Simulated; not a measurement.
# Residual resistivity of an alloy: Mo(100) with 4 layers of random Mo-V, 2x2

How strongly does chemical disorder scatter in Mo(100) with 4 layers of random Mo-V, 2x2?

Program: an electronic-structure code. Level of theory: plane-wave DFT, PBE, PAW files; ballistic transport by layer matching (Landauer), zero bias; PAW set soft_1. Results are calculated unless marked as measured.

## 1. The structure

The cell holds 56 atoms: 54 Mo and 2 V. Cell: a = 6.294 Å, b = 6.294 Å, c = 22.029 Å, α = 90.0°, β = 90.0°, γ = 90.0°. It derives from Mo. Regions: lead, 40 atoms (40 Mo); scattering region, 16 atoms (14 Mo and 2 V). The structure is stacked along c, and the current runs across the ab planes.

## 2. With 4 alloy layers

In 4 layers a share of 0.125 of the sites is given to V at random. The layers about the cell's end stay perfect and serve as the lead. Energies from -0.05 to 0.05 eV in steps of 0.05 eV are too few for the program's thermal sum, so it prints no conductance; for a metal the transmission near the Fermi level serves, at a fraction of the cost.

Contents of input.yaml:

```yaml
crystal:
  lattice:
    - [6.294, 0.0, 0.0]
    - [0.0, 6.294, 0.0]
    - [0.0, 0.0, 22.029]
  atoms:
    - { symbol: Mo, position: [0.0, 0.0, 0.0357142857] }
    - { symbol: Mo, position: [0.0, 0.5, 0.0357142857] }
    - { symbol: Mo, position: [0.5, 0.0, 0.0357142857] }
    - { symbol: Mo, position: [0.5, 0.5, 0.0357142857] }
    - { symbol: Mo, position: [0.25, 0.25, 0.1071428571] }
    - { symbol: Mo, position: [0.25, 0.75, 0.1071428571] }
    - { symbol: Mo, position: [0.75, 0.25, 0.1071428571] }
    - { symbol: Mo, position: [0.75, 0.75, 0.1071428571] }
    - { symbol: Mo, position: [0.0, 0.0, 0.1785714286] }
    - { symbol: Mo, position: [0.0, 0.5, 0.1785714286] }
    - { symbol: Mo, position: [0.5, 0.0, 0.1785714286] }
    - { symbol: Mo, position: [0.5, 0.5, 0.1785714286] }
    - { symbol: Mo, position: [0.25, 0.25, 0.25] }
    - { symbol: Mo, position: [0.25, 0.75, 0.25] }
    - { symbol: Mo, position: [0.75, 0.25, 0.25] }
    - { symbol: Mo, position: [0.75, 0.75, 0.25] }
    - { symbol: Mo, position: [0.0, 0.0, 0.3214285714] }
    - { symbol: Mo, position: [0.0, 0.5, 0.3214285714] }
    - { symbol: Mo, position: [0.5, 0.0, 0.3214285714] }
    - { symbol: Mo, position: [0.5, 0.5, 0.3214285714] }
    - { symbol: Mo, position: [0.25, 0.25, 0.3928571429] }
    - { symbol: Mo, position: [0.25, 0.75, 0.3928571429] }
    - { symbol: Mo, position: [0.75, 0.25, 0.3928571429] }
    - { symbol: Mo, position: [0.75, 0.75, 0.3928571429] }
    - { symbol: Mo, position: [0.0, 0.0, 0.4642857143] }
    - { symbol: Mo, position: [0.0, 0.5, 0.4642857143] }
    - { symbol: Mo, position: [0.5, 0.0, 0.4642857143] }
    - { symbol: Mo, position: [0.5, 0.5, 0.4642857143] }
    - { symbol: Mo, position: [0.25, 0.25, 0.5357142857] }
    - { symbol: Mo, position: [0.25, 0.75, 0.5357142857] }
    - { symbol: Mo, position: [0.75, 0.25, 0.5357142857] }
    - { symbol: Mo, position: [0.75, 0.75, 0.5357142857] }
    - { symbol: V, position: [0.0, 0.0, 0.6071428571] }
    - { symbol: Mo, position: [0.0, 0.5, 0.6071428571] }
    - { symbol: Mo, position: [0.5, 0.0, 0.6071428571] }
    - { symbol: V, position: [0.5, 0.5, 0.6071428571] }
    - { symbol: Mo, position: [0.25, 0.25, 0.6785714286] }
    - { symbol: Mo, position: [0.25, 0.75, 0.6785714286] }
    - { symbol: Mo, position: [0.75, 0.25, 0.6785714286] }
    - { symbol: Mo, position: [0.75, 0.75, 0.6785714286] }
    - { symbol: Mo, position: [0.0, 0.0, 0.75] }
    - { symbol: Mo, position: [0.0, 0.5, 0.75] }
    - { symbol: Mo, position: [0.5, 0.0, 0.75] }
    - { symbol: Mo, position: [0.5, 0.5, 0.75] }
    - { symbol: Mo, position: [0.25, 0.25, 0.8214285714] }
    - { symbol: Mo, position: [0.25, 0.75, 0.8214285714] }
    - { symbol: Mo, position: [0.75, 0.25, 0.8214285714] }
    - { symbol: Mo, position: [0.75, 0.75, 0.8214285714] }
    - { symbol: Mo, position: [0.0, 0.0, 0.8928571429] }
    - { symbol: Mo, position: [0.0, 0.5, 0.8928571429] }
    - { symbol: Mo, position: [0.5, 0.0, 0.8928571429] }
    - { symbol: Mo, position: [0.5, 0.5, 0.8928571429] }
    - { symbol: Mo, position: [0.25, 0.25, 0.9642857143] }
    - { symbol: Mo, position: [0.25, 0.75, 0.9642857143] }
    - { symbol: Mo, position: [0.75, 0.25, 0.9642857143] }
    - { symbol: Mo, position: [0.75, 0.75, 0.9642857143] }
kpoints:
  mp_grid: { grid: [4, 4, 1] }
hamiltonian:
  xc: pbe
  pseudopotentials: { kind: paw, paw: { folder: soft_1 } }
scf:
  occupations: { method: fermi_dirac, width: 0.1 }
output:
  transmission: { leads: [[0, 4]], kmesh: [8, 8], e_range: [-0.05, 0.05], de: 0.05 }
  write_potential: true
  write_density: true
  volumetric_format: npy
```

The run is started by

```bash
$ dft run input.yaml --threads 4 --pin off --max-ram 15360MiB --backend cpu --events-out ev --progress --plain --runs-dir out
```

Numbers of over 12 decimals in the logs are rounded to 6 here.

The log of the run:

```text
Engine: dft, aarch64-unknown-linux-gnu
Pseudopotentials: kind: paw
Pseudopotential: Mo, paw, valence charge 14, recommended cutoff 420 eV (normal), soft_1/Mo.paw
Pseudopotential: V, paw, valence charge 13, recommended cutoff 420 eV (normal), soft_1/V.paw
Functional definition: PBE
  parameter kappa = 0.804
  parameter beta = 0.066725
  exchange = pbe_x(kappa = kappa, mu = beta*pi^2/3)
  correlation = pbe_c(beta = beta)
Crystal: 56 atoms, lattice volume = 872.666 Å³
Basis set: ecut = 420 eV, 17109 PW (Γ)
Bands: 470, of which v1, the nominal top of the filled ones, is band 391 counted from 1 (390 counted from 0)
Symmetry: 32 space group operations
Space group: P4/mmm (ITA 123), of the structure as read, at distance tolerance 9.6e-5 Å
k-points: 6 of 16
Non-local potential: Mo, projectors of the file, l = 0: 3, l = 1: 2, l = 2: 2, l = 3: 1
Non-local potential: V, projectors of the file, l = 0: 3, l = 1: 2, l = 2: 3, l = 3: 1
PAW form: soft (Blöchl's): semilocal exchange-correlation on the pseudo side does not see the compensation charge
PAW one-centre angular grid: Mo, 590 points (default); XC on 64 Gauss nodes
PAW one-centre angular grid: V, 590 points (default); XC on 64 Gauss nodes
Initial density: superposition of atomic densities (chi_scale 0.1, normalization cell, long waves 95 % of neutral atoms (reshape's long-wave potential 1.95 eV rms, cloud 3.07 Å wide))
Initial wavefunctions: pseudopotential atomic-orbital guess
Functional: x = pbe(κ = 0.804, μ = 0.219515), c = pbe(β = 0.066725)
SCF iter   1: F=—  HF=-273518.323536 eV  |F-HF|=—  |Δ(HF+E_count)|=         —  Δρ=1.98e-1  dr2=1.30e3  ethr=3.10e-3  ⟨swp⟩=4.3  Hψ=8672  notcnv=0
preconditioner: auto → Kerker (q_TF=auto, 2.679 Å⁻¹)  [metal: Δε(μ)=0.025 eV  Ē_g=4.625 eV  σ=0.100 eV  W_gap=0.06  n_scr=286 (ndim 8)  ℏωp=23.0 eV  f_vac=0.000  D(μ)=29.23/eV (n_scr^D=236)]
SCF iter   2: F=—  HF=-273466.128511 eV  |F-HF|=—  |Δ(HF+E_count)|=    5.22e1  Δρ=6.84e-2  dr2=9.18e1  ethr=3.10e-3  ⟨swp⟩=4.0  Hψ=7103  notcnv=0  defer=5
SCF iter   3: F=—  HF=-273454.923284 eV  |F-HF|=—  |Δ(HF+E_count)|=    1.12e1  Δρ=3.28e-2  dr2=2.84e1  ethr=3.10e-3  ⟨swp⟩=2.7  Hψ=6074  notcnv=0
SCF iter   4: F=—  HF=-273453.055507 eV  |F-HF|=—  |Δ(HF+E_count)|=    1.87e0  Δρ=4.83e-3  dr2=1.37e0  ethr=3.10e-3  ⟨swp⟩=3.8  Hψ=7033  notcnv=0
SCF iter   5: F=—  HF=-273453.017017 eV  |F-HF|=—  |Δ(HF+E_count)|=   3.85e-2  Δρ=8.59e-4  dr2=1.88e-1  ethr=1.75e-4  ⟨swp⟩=2.3  Hψ=3343  notcnv=0
SCF iter   6: F=—  HF=-273453.015028 eV  |F-HF|=—  |Δ(HF+E_count)|=   1.99e-3  Δρ=4.71e-4  dr2=2.10e-2  ethr=2.40e-5  ⟨swp⟩=1.0  Hψ=2820  notcnv=0
SCF iter   7: F=—  HF=-273453.014772 eV  |F-HF|=—  |Δ(HF+E_count)|=   2.55e-4  Δρ=1.64e-4  dr2=5.87e-4  ethr=2.69e-6  ⟨swp⟩=1.0  Hψ=2820  notcnv=0
SCF iter   8: F=—  HF=-273453.014728 eV  |F-HF|=—  |Δ(HF+E_count)|=   4.47e-5  Δρ=2.17e-5  dr2=8.33e-6  ethr=7.51e-8  ⟨swp⟩=2.0  Hψ=3184  notcnv=0
SCF iter   9: F=—  HF=-273453.013811 eV  |F-HF|=—  |Δ(HF+E_count)|=   9.17e-4  Δρ=6.47e-6  dr2=6.80e-7  ethr=1.06e-9  ⟨swp⟩=2.0  Hψ=5312  notcnv=0
SCF iter  10: F=-273453.013811 eV  HF=-273453.013811 eV  |F-HF|=5.61e-8  |Δ(HF+E_count)|=   4.51e-8  Δρ=1.14e-6  dr2=5.93e-8  ethr=1.28e-11  ⟨swp⟩=7.8  Hψ=7027  notcnv=0
SCF 1 converged in 10 iterations: F = -273453.013811 eV  dr2 = 5.93e-8
  greatest PAW one-centre occupation: 1.000 electrons in one spin orbital (limit 2), on the V atom at site 35 (counted from 0), in its partial waves of l = 0
transmission: 63 of 630 steps passed
transmission: 126 of 630 steps passed
[...]
transmission: 630 of 630 steps passed
SCF converged after 10 iterations
Free energy (F): -273453.013811 eV
Harris-Foulkes:  -273453.013811 eV  (|F-HF|=5.61e-8)
Internal energy: -273451.680309 eV  (E = F + TS)
E sigma→0 (E₀):  -273452.347060 eV
Entropy (-TS):   -1.333502 eV (-23.813 meV/atom)
Fermi energy:    20.924870 eV
--- Per-component energies (eV) ---
  E_band       = -3298.830813
  E_kinetic    = 23397.472676
  E_local      = -43658.458571  (includes V_loc(G=0)·N_el)
  E_nonlocal   = 8155.537513
  E_hartree    = 15011.008079
  E_xc         = -9755.438928
  E_vxc        = -12167.491027  (∫ρ·V_xc dr)
  E_paw        = -175686.336556  (= ΣΔE_a)
  E_vpaw       = -9047.914871  (= ΣTr[D̂ρ^β])
  E_aug_tail   = 0.004715  (compensation charges beyond the density's cutoff)
  E_ewald      = -90915.469239
  E_smearing   = -1.333502  (= −TS)
  E_closure    = -0.000000  (closes the sum)
  Σ components = -273453.013811   (vs F -273453.013811, Δ=0.00e0)
--- Band table (eV; the first three rows and the last of 6) ---
  k-point 0: bands = [... 387 lower, 20.8461, 20.9358, 20.9358, 20.9456, 20.9597, 20.9660, 20.9751, 21.0140, ... 75 higher]
  k-point 1: bands = [... 387 lower, 20.9677, 20.9826, 20.9839, 20.9988, 21.0272, 21.0470, 21.0787, 21.1052, ... 75 higher]
  k-point 2: bands = [... 387 lower, 20.2071, 21.0243, 21.0243, 21.0639, 21.0639, 21.0925, 21.0925, 21.1319, ... 75 higher]
  k-point 5: bands = [... 387 lower, 19.5815, 20.1508, 20.1508, 20.2439, 20.2439, 21.2498, 21.2498, 21.2559, ... 75 higher]
--- Transmission ---
  basis      : 349 plane waves across, 42 finite elements along
  points     : 15, standing for a mesh of 8 x 8
  energies   : 3 from -0.050000 to 0.050000 eV about the Fermi level, 0.050000 eV apart; the leads are filled to 0.000000 eV, and channels, transmission and decay are at 0.000000 eV
  crystal 0  : Mo4, at the sites [0, 4], period 1.5735 Å, over 20.46 Å; its Hamiltonian steps by up to 1.1 meV
    offset         : up to 0.0000 Å between an atom of the period and one for which it stands
    channels       : 6.781250e0 a spin
    conductance    : none, the energies end too early or step too widely for 300 K: set another output.transmission.e_range or a lower de, or, where they end at an eighth of basis.ecutwfc, a higher one
    slowest decay  : 0.0517 /Å at (0.5000, 0.3750)
  junction   : crystal 0 to crystal 0, 2.45 to 22.90 Å
    transmission   : 6.069736e0 a spin
    conductance    : none, the energies end too early or step too widely for 300 K: set another output.transmission.e_range or a lower de, or, where they end at an eighth of basis.ecutwfc, a higher one
```

It took 5.1 min on 4 threads of Arm Neoverse V1, shared host; peak memory 7.5 GiB; 19 min of CPU time.

This run has no spin polarisation, although V can carry a moment.

This step gave:

| Item | Value |
| --- | --- |
| free energy | -273453.0138 eV |
| energy at zero smearing | -273452.3471 eV |
| Fermi energy | 20.92 eV |
| cell area | 39.61 Å² |
| transmission per spin nearest the Fermi level | 6.070 |
| open channels per spin nearest the Fermi level | 6.781 |
| step of the lead's potential | 1.1 meV |

Per spin. The transmission, zone mean by energy, zero at the Fermi level:

```
energy (eV)  transmission, zone mean
    -0.0500                     5.87
     0.0000                     6.07
     0.0500                     6.25
```

Per spin. The open channels, zone mean, lead by energy, zero at the Fermi level:

```
energy (eV)  open channels, zone mean, lead
    -0.0500                            6.59
     0.0000                            6.78
     0.0500                            6.91
```

Transmission over k1 and k2. At 0.0000 eV from the Fermi level.

Ten even steps from '_' (0.0) to '@' (13.5):
```
____..--++--..__
::..::##@@##::..
::--##@@@@@@##--
::++@@@@@@@@@@++
::--##@@@@@@##--
::..::##@@##::..
____..--++--..__
____::::::::::__
```
Columns: k1 (b1) from -0.5 to 0.375; rows upwards: k2 (b2) from -0.5 to 0.375.

Open channels over k1 and k2. At 0.0000 eV from the Fermi level.

Values, 8 rows by 8 columns:
```
 0.0  1.0  2.0  5.0  7.0  5.0  2.0  1.0
 4.0  2.0  6.0 12.0 15.0 12.0  6.0  2.0
 4.0  5.0 12.0 14.0 14.0 14.0 12.0  5.0
 4.0  7.0 15.0 14.0 14.0 14.0 15.0  7.0
 4.0  5.0 12.0 14.0 14.0 14.0 12.0  5.0
 4.0  2.0  6.0 12.0 15.0 12.0  6.0  2.0
 0.0  1.0  2.0  5.0  7.0  5.0  2.0  1.0
 0.0  0.0  4.0  4.0  4.0  4.0  4.0  0.0
```
Columns: k1 (b1) from -0.5 to 0.375; rows upwards: k2 (b2) from -0.5 to 0.375.

Over the solved energies the transmission per spin lies between 5.87 and 6.25, out of 6.76 channels of the lead on average (up to 6.91).

## 3. With 8 alloy layers

In 8 layers a share of 0.125 of the sites is given to V at random. A fresh draw is used; the growth of the resistance with length is what counts.

System of this step: Mo(100) with 8 layers of random Mo-V, 2x2. The cell holds 72 atoms: 68 Mo and 4 V. Its edges and angles: a = 6.294 Å, b = 6.294 Å, c = 28.323 Å, α = 90.0°, β = 90.0°, γ = 90.0°. It derives from Mo. Regions: lead, 40 atoms (40 Mo); scattering region, 32 atoms (28 Mo and 4 V). The structure is stacked along c, and the current runs across the ab planes.

Contents of input.yaml:

```yaml
crystal:
  lattice:
    - [6.294, 0.0, 0.0]
    - [0.0, 6.294, 0.0]
    - [0.0, 0.0, 28.323]
  atoms:
    - { symbol: Mo, position: [0.0, 0.0, 0.0277777778] }
    - { symbol: Mo, position: [0.0, 0.5, 0.0277777778] }
    - { symbol: Mo, position: [0.5, 0.0, 0.0277777778] }
    - { symbol: Mo, position: [0.5, 0.5, 0.0277777778] }
    - { symbol: Mo, position: [0.25, 0.25, 0.0833333333] }
    - { symbol: Mo, position: [0.25, 0.75, 0.0833333333] }
    - { symbol: Mo, position: [0.75, 0.25, 0.0833333333] }
    - { symbol: Mo, position: [0.75, 0.75, 0.0833333333] }
    - { symbol: Mo, position: [0.0, 0.0, 0.1388888889] }
    - { symbol: Mo, position: [0.0, 0.5, 0.1388888889] }
    - { symbol: Mo, position: [0.5, 0.0, 0.1388888889] }
    - { symbol: Mo, position: [0.5, 0.5, 0.1388888889] }
    - { symbol: Mo, position: [0.25, 0.25, 0.1944444444] }
    - { symbol: Mo, position: [0.25, 0.75, 0.1944444444] }
    - { symbol: Mo, position: [0.75, 0.25, 0.1944444444] }
    - { symbol: Mo, position: [0.75, 0.75, 0.1944444444] }
    - { symbol: Mo, position: [0.0, 0.0, 0.25] }
    - { symbol: Mo, position: [0.0, 0.5, 0.25] }
    - { symbol: Mo, position: [0.5, 0.0, 0.25] }
    - { symbol: Mo, position: [0.5, 0.5, 0.25] }
    - { symbol: Mo, position: [0.25, 0.25, 0.3055555556] }
    - { symbol: Mo, position: [0.25, 0.75, 0.3055555556] }
    - { symbol: V, position: [0.75, 0.25, 0.3055555556] }
    - { symbol: Mo, position: [0.75, 0.75, 0.3055555556] }
    - { symbol: Mo, position: [0.0, 0.0, 0.3611111111] }
    - { symbol: Mo, position: [0.0, 0.5, 0.3611111111] }
    - { symbol: Mo, position: [0.5, 0.0, 0.3611111111] }
    - { symbol: Mo, position: [0.5, 0.5, 0.3611111111] }
    - { symbol: Mo, position: [0.25, 0.25, 0.4166666667] }
    - { symbol: Mo, position: [0.25, 0.75, 0.4166666667] }
    - { symbol: Mo, position: [0.75, 0.25, 0.4166666667] }
    - { symbol: Mo, position: [0.75, 0.75, 0.4166666667] }
    - { symbol: Mo, position: [0.0, 0.0, 0.4722222222] }
    - { symbol: Mo, position: [0.0, 0.5, 0.4722222222] }
    - { symbol: Mo, position: [0.5, 0.0, 0.4722222222] }
    - { symbol: Mo, position: [0.5, 0.5, 0.4722222222] }
    - { symbol: V, position: [0.25, 0.25, 0.5277777778] }
    - { symbol: Mo, position: [0.25, 0.75, 0.5277777778] }
    - { symbol: Mo, position: [0.75, 0.25, 0.5277777778] }
    - { symbol: Mo, position: [0.75, 0.75, 0.5277777778] }
    - { symbol: Mo, position: [0.0, 0.0, 0.5833333333] }
    - { symbol: Mo, position: [0.0, 0.5, 0.5833333333] }
    - { symbol: Mo, position: [0.5, 0.0, 0.5833333333] }
    - { symbol: Mo, position: [0.5, 0.5, 0.5833333333] }
    - { symbol: Mo, position: [0.25, 0.25, 0.6388888889] }
    - { symbol: Mo, position: [0.25, 0.75, 0.6388888889] }
    - { symbol: V, position: [0.75, 0.25, 0.6388888889] }
    - { symbol: Mo, position: [0.75, 0.75, 0.6388888889] }
    - { symbol: Mo, position: [0.0, 0.0, 0.6944444444] }
    - { symbol: Mo, position: [0.0, 0.5, 0.6944444444] }
    - { symbol: Mo, position: [0.5, 0.0, 0.6944444444] }
    - { symbol: V, position: [0.5, 0.5, 0.6944444444] }
    - { symbol: Mo, position: [0.25, 0.25, 0.75] }
    - { symbol: Mo, position: [0.25, 0.75, 0.75] }
    - { symbol: Mo, position: [0.75, 0.25, 0.75] }
    - { symbol: Mo, position: [0.75, 0.75, 0.75] }
    - { symbol: Mo, position: [0.0, 0.0, 0.8055555556] }
    - { symbol: Mo, position: [0.0, 0.5, 0.8055555556] }
    - { symbol: Mo, position: [0.5, 0.0, 0.8055555556] }
    - { symbol: Mo, position: [0.5, 0.5, 0.8055555556] }
    - { symbol: Mo, position: [0.25, 0.25, 0.8611111111] }
    - { symbol: Mo, position: [0.25, 0.75, 0.8611111111] }
    - { symbol: Mo, position: [0.75, 0.25, 0.8611111111] }
    - { symbol: Mo, position: [0.75, 0.75, 0.8611111111] }
    - { symbol: Mo, position: [0.0, 0.0, 0.9166666667] }
    - { symbol: Mo, position: [0.0, 0.5, 0.9166666667] }
    - { symbol: Mo, position: [0.5, 0.0, 0.9166666667] }
    - { symbol: Mo, position: [0.5, 0.5, 0.9166666667] }
    - { symbol: Mo, position: [0.25, 0.25, 0.9722222222] }
    - { symbol: Mo, position: [0.25, 0.75, 0.9722222222] }
    - { symbol: Mo, position: [0.75, 0.25, 0.9722222222] }
    - { symbol: Mo, position: [0.75, 0.75, 0.9722222222] }
kpoints:
  mp_grid: { grid: [4, 4, 1] }
hamiltonian:
  xc: pbe
  pseudopotentials: { kind: paw, paw: { folder: soft_1 } }
scf:
  occupations: { method: fermi_dirac, width: 0.1 }
output:
  transmission: { leads: [[0, 4]], kmesh: [8, 8], e_range: [-0.05, 0.05], de: 0.05 }
  write_potential: true
  write_density: true
  volumetric_format: npy
```

The log of the run:

```text
[...]
Crystal: 72 atoms, lattice volume = 1122.000 Å³
Basis set: ecut = 420 eV, 21955 PW (Γ)
Bands: 603, of which v1, the nominal top of the filled ones, is band 502 counted from 1 (501 counted from 0)
Symmetry: 1 space group operations
[...]
k-points: 10 of 16 (time reversal used)
[...]
SCF iter   1: F=—  HF=-348763.361787 eV  |F-HF|=—  |Δ(HF+E_count)|=         —  Δρ=2.24e-1  dr2=1.74e3  ethr=3.10e-3  ⟨swp⟩=4.3  Hψ=18618  notcnv=0
[...]
SCF iter  11: F=-348663.453774 eV  HF=-348663.453774 eV  |F-HF|=5.24e-9  |Δ(HF+E_count)|=   7.45e-9  Δρ=4.56e-7  dr2=6.14e-9  ethr=9.96e-12  ⟨swp⟩=7.7  Hψ=13853  notcnv=0
SCF 1 converged in 11 iterations: F = -348663.453774 eV  dr2 = 6.14e-9
[...]
transmission: 192 of 1904 steps passed
transmission: 381 of 1904 steps passed
[...]
transmission: 1904 of 1904 steps passed
SCF converged after 11 iterations
Free energy (F): -348663.453774 eV
[...]
Internal energy: -348661.802842 eV  (E = F + TS)
E sigma→0 (E₀):  -348662.628308 eV
Entropy (-TS):   -1.650933 eV (-22.930 meV/atom)
Fermi energy:    20.695318 eV
[...]
--- Band table (eV; the first three rows and the last of 10) ---
  k-point 0: bands = [... 498 lower, 20.5750, 20.5923, 20.6074, 20.6112, 20.6462, 20.6685, 20.6765, 20.6841, ... 97 higher]
  k-point 1: bands = [... 498 lower, 20.6481, 20.6523, 20.7005, 20.7100, 20.7838, 20.8113, 20.8241, 20.8311, ... 97 higher]
  k-point 2: bands = [... 498 lower, 20.3735, 20.3901, 20.6934, 20.7070, 20.7153, 20.7521, 20.8862, 20.9118, ... 97 higher]
  k-point 9: bands = [... 498 lower, 19.4997, 19.5733, 20.0641, 20.0941, 20.1095, 20.1394, 21.1109, 21.1207, ... 97 higher]
--- Transmission ---
  basis      : 349 plane waves across, 56 finite elements along
  points     : 34, standing for a mesh of 8 x 8
[...]
channels       : 6.593750e0 a spin
[...]
slowest decay  : 0.0412 /Å at (0.3750, 0.5000)
  junction   : crystal 0 to crystal 0, 0.70 to 27.45 Å
    transmission   : 5.319436e0 a spin
[...]
```

It took 20 min on 4 threads; peak memory 8.1 GiB.

Numbers from this step:

```
free energy                                    : -348663.4538 eV
energy at zero smearing                        : -348662.6283 eV
Fermi energy                                   : 20.70 eV
transmission per spin nearest the Fermi level  : 5.319
open channels per spin nearest the Fermi level : 6.594
step of the lead's potential                   : 3.7 meV
```

Per spin. The transmission, zone mean by energy, zero at the Fermi level:

```
energy (eV)  transmission, zone mean
    -0.0500                     5.23
     0.0000                     5.32
     0.0500                     5.44
```

Over the solved energies the transmission per spin lies between 5.23 and 5.44, out of 6.64 channels of the lead on average (up to 6.66).

[end of part 1 of 2]

[Logs are printed without paths, hosts, clocks, repeated set-up lines and the standing remarks that a program may print on its own settings, such as how far it seeks lower states.]

[Hosts, paths, dates, database ids (printed as entryN), source tags and the programs' standing remarks are cut or masked in the printed files.]
